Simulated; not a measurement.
Entries from a set of simulations; values are calculated unless marked as measured.

### Simulated STM of V monolayer on Os(0001), started ferromagnetic

The cell holds 10 atoms: 8 Os and 2 V. Its edges and angles: a = 5.480 Å, b = 2.740 Å, c = 25.653 Å, α = 90.0°, β = 90.0°, γ = 60.0°. Vacuum lies along c.

| Property | Result |
| --- | --- |
| method | plane-wave DFT, PBE, built-in PAW; Tersoff-Hamann images (and 3 further levels or steps) |
| program | unnamed code |
| settings of one run | cutoff 420 eV, 12×24×1 k-mesh, Fermi-Dirac occupations, smearing width 0.05 eV, collinear spin, surface V monolayer on Os(0001), started ferromagnetic, biases (-0.2, -0.7, -1.5, 0.2, 0.7, 1.5) V, heights (3, 5) Å, starting moments 0 0 0 0 0 0 0 0 3 3 μB |
| cost | 6 runs, 35 min in all on 8 threads of Arm Neoverse N1, shared host (the runs of this entry) |
| notes | The run is spin-polarised, with a total moment of 2.28 μB a cell (absolute 2.52). The program’s warnings: look outside group, minimisation memory short and xc potential rough in thin density. The in-plane cell was held at the value typed in, not relaxed. Spin-orbit coupling is left out, which matters for the bands of elements this heavy. |
| work function | 4.40 eV |
| filled states, sample bias -0.2 V, setpoint the mean density at 3 Å | corrugation 0.032 Å, highest over Os |
| filled states, sample bias -0.2 V, setpoint the mean density at 5 Å | corrugation 0.0038 Å, too flat to name a site |
| filled states, sample bias -0.7 V, setpoint the mean density at 3 Å | corrugation 0.049 Å, highest over Os |
| filled states, sample bias -0.7 V, setpoint the mean density at 5 Å | corrugation 0.0045 Å, too flat to name a site |
| filled states, sample bias -1.5 V, setpoint the mean density at 3 Å | corrugation 0.062 Å, highest over Os |
| filled states, sample bias -1.5 V, setpoint the mean density at 5 Å | corrugation 0.0055 Å, too flat to name a site |
| empty states, sample bias +0.2 V, setpoint the mean density at 3 Å | corrugation 0.034 Å, highest over Os |
| empty states, sample bias +0.2 V, setpoint the mean density at 5 Å | corrugation 0.0039 Å, too flat to name a site |
| empty states, sample bias +0.7 V, setpoint the mean density at 3 Å | corrugation 0.028 Å, highest over Os |
| empty states, sample bias +0.7 V, setpoint the mean density at 5 Å | corrugation 0.0044 Å, too flat to name a site |
| empty states, sample bias +1.5 V, setpoint the mean density at 3 Å | corrugation 0.021 Å, highest over V |
| empty states, sample bias +1.5 V, setpoint the mean density at 5 Å | corrugation 0.0013 Å, too flat to name a site |

The bright spots lie over Os in the filled states and over Os or, by bias and height, over V in the empty states, with corrugations from 0.0013 to 0.062 Å. Between 3 and 5 Å the density falls as exp(−2κz) with κ from 1.04 to 1.14 Å⁻¹, so the current drops by a factor of 7.9 to 9.9 per ångström.

[Hosts, paths, dates, database ids (printed as entryN), source tags and the programs' standing remarks are cut or masked in the printed files.]
